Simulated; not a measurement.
Entries from a set of simulations; values are calculated unless marked as measured.

Structural relaxation of random rock-salt (Li, K, Na)F solid solution (64 atoms). The cell holds 64 atoms: 11 K, 32 F, 11 Na and 10 Li. Its edges and angles: a = 10.653 Å, b = 9.881 Å, c = 10.583 Å, α = 90.2°, β = 88.0°, γ = 88.8°. It derives from LiF and NaF and KF. rock-salt lattice (a = 4.669 A, the mean of the end members), 2 x 2 x 2 cells, metal sites filled at random with 10 Li, 11 K, 11 Na, displaced by a Gaussian of 0.02 A; then relaxed. The calculation used Kohn-Sham DFT, RPBE, PAW (set soft_2), plane waves, with cutoff 420 eV, 1×1×1 k-mesh, fixed occupations, threads 4, repeats 1×1×1 in one of its runs. The energy change in the relaxation is -236 meV/atom. The r.m.s. displacement is 0.696 Å, the largest displacement is 1.617 Å and the free energy per atom is -959.6199 eV/atom. The density is 2.029 g/cm³, the pressure is 0.008134 GPa and the r.m.s. force component is 0.00336 eV/Å. The spacing of highest filled and lowest empty level is 5.439 eV and the wall time of the 4 DFT runs is 6.4 min. It took 4 runs, 6.4 min in all on 4 threads of Intel Xeon Platinum 8259CL at 2.50GHz (Skylake/Cascade Lake), shared host (the runs of this entry). Relaxation lowers the energy by 236 meV/atom and moves atoms by 0.70 Å r.m.s.; the r.m.s. force component goes from 0.68 to 0.0034 eV/Å, the pressure goes from 13 to 0.0081 GPa, and the gap from 6.32 to 5.44 eV. Displacements are taken in the final cell, so they leave out its strain. By the final cutoffs 41 of 192 bonded pairs parted and 2 joined. The cell grew by 36.7 % in volume. One k-point samples the zone, so gaps and level spacings can miss the band edges. The title names the rock-salt type, whose metal atoms have 6 neighbours, but here they have 4.8 on average by the page's cutoffs, so the cell has left that structure. The host structure and its lattice constant were typed by rule, without a check against the phase diagram.

[Hosts, paths, dates, database ids (printed as entryN), source tags and the programs' standing remarks are cut or masked in the printed files.]
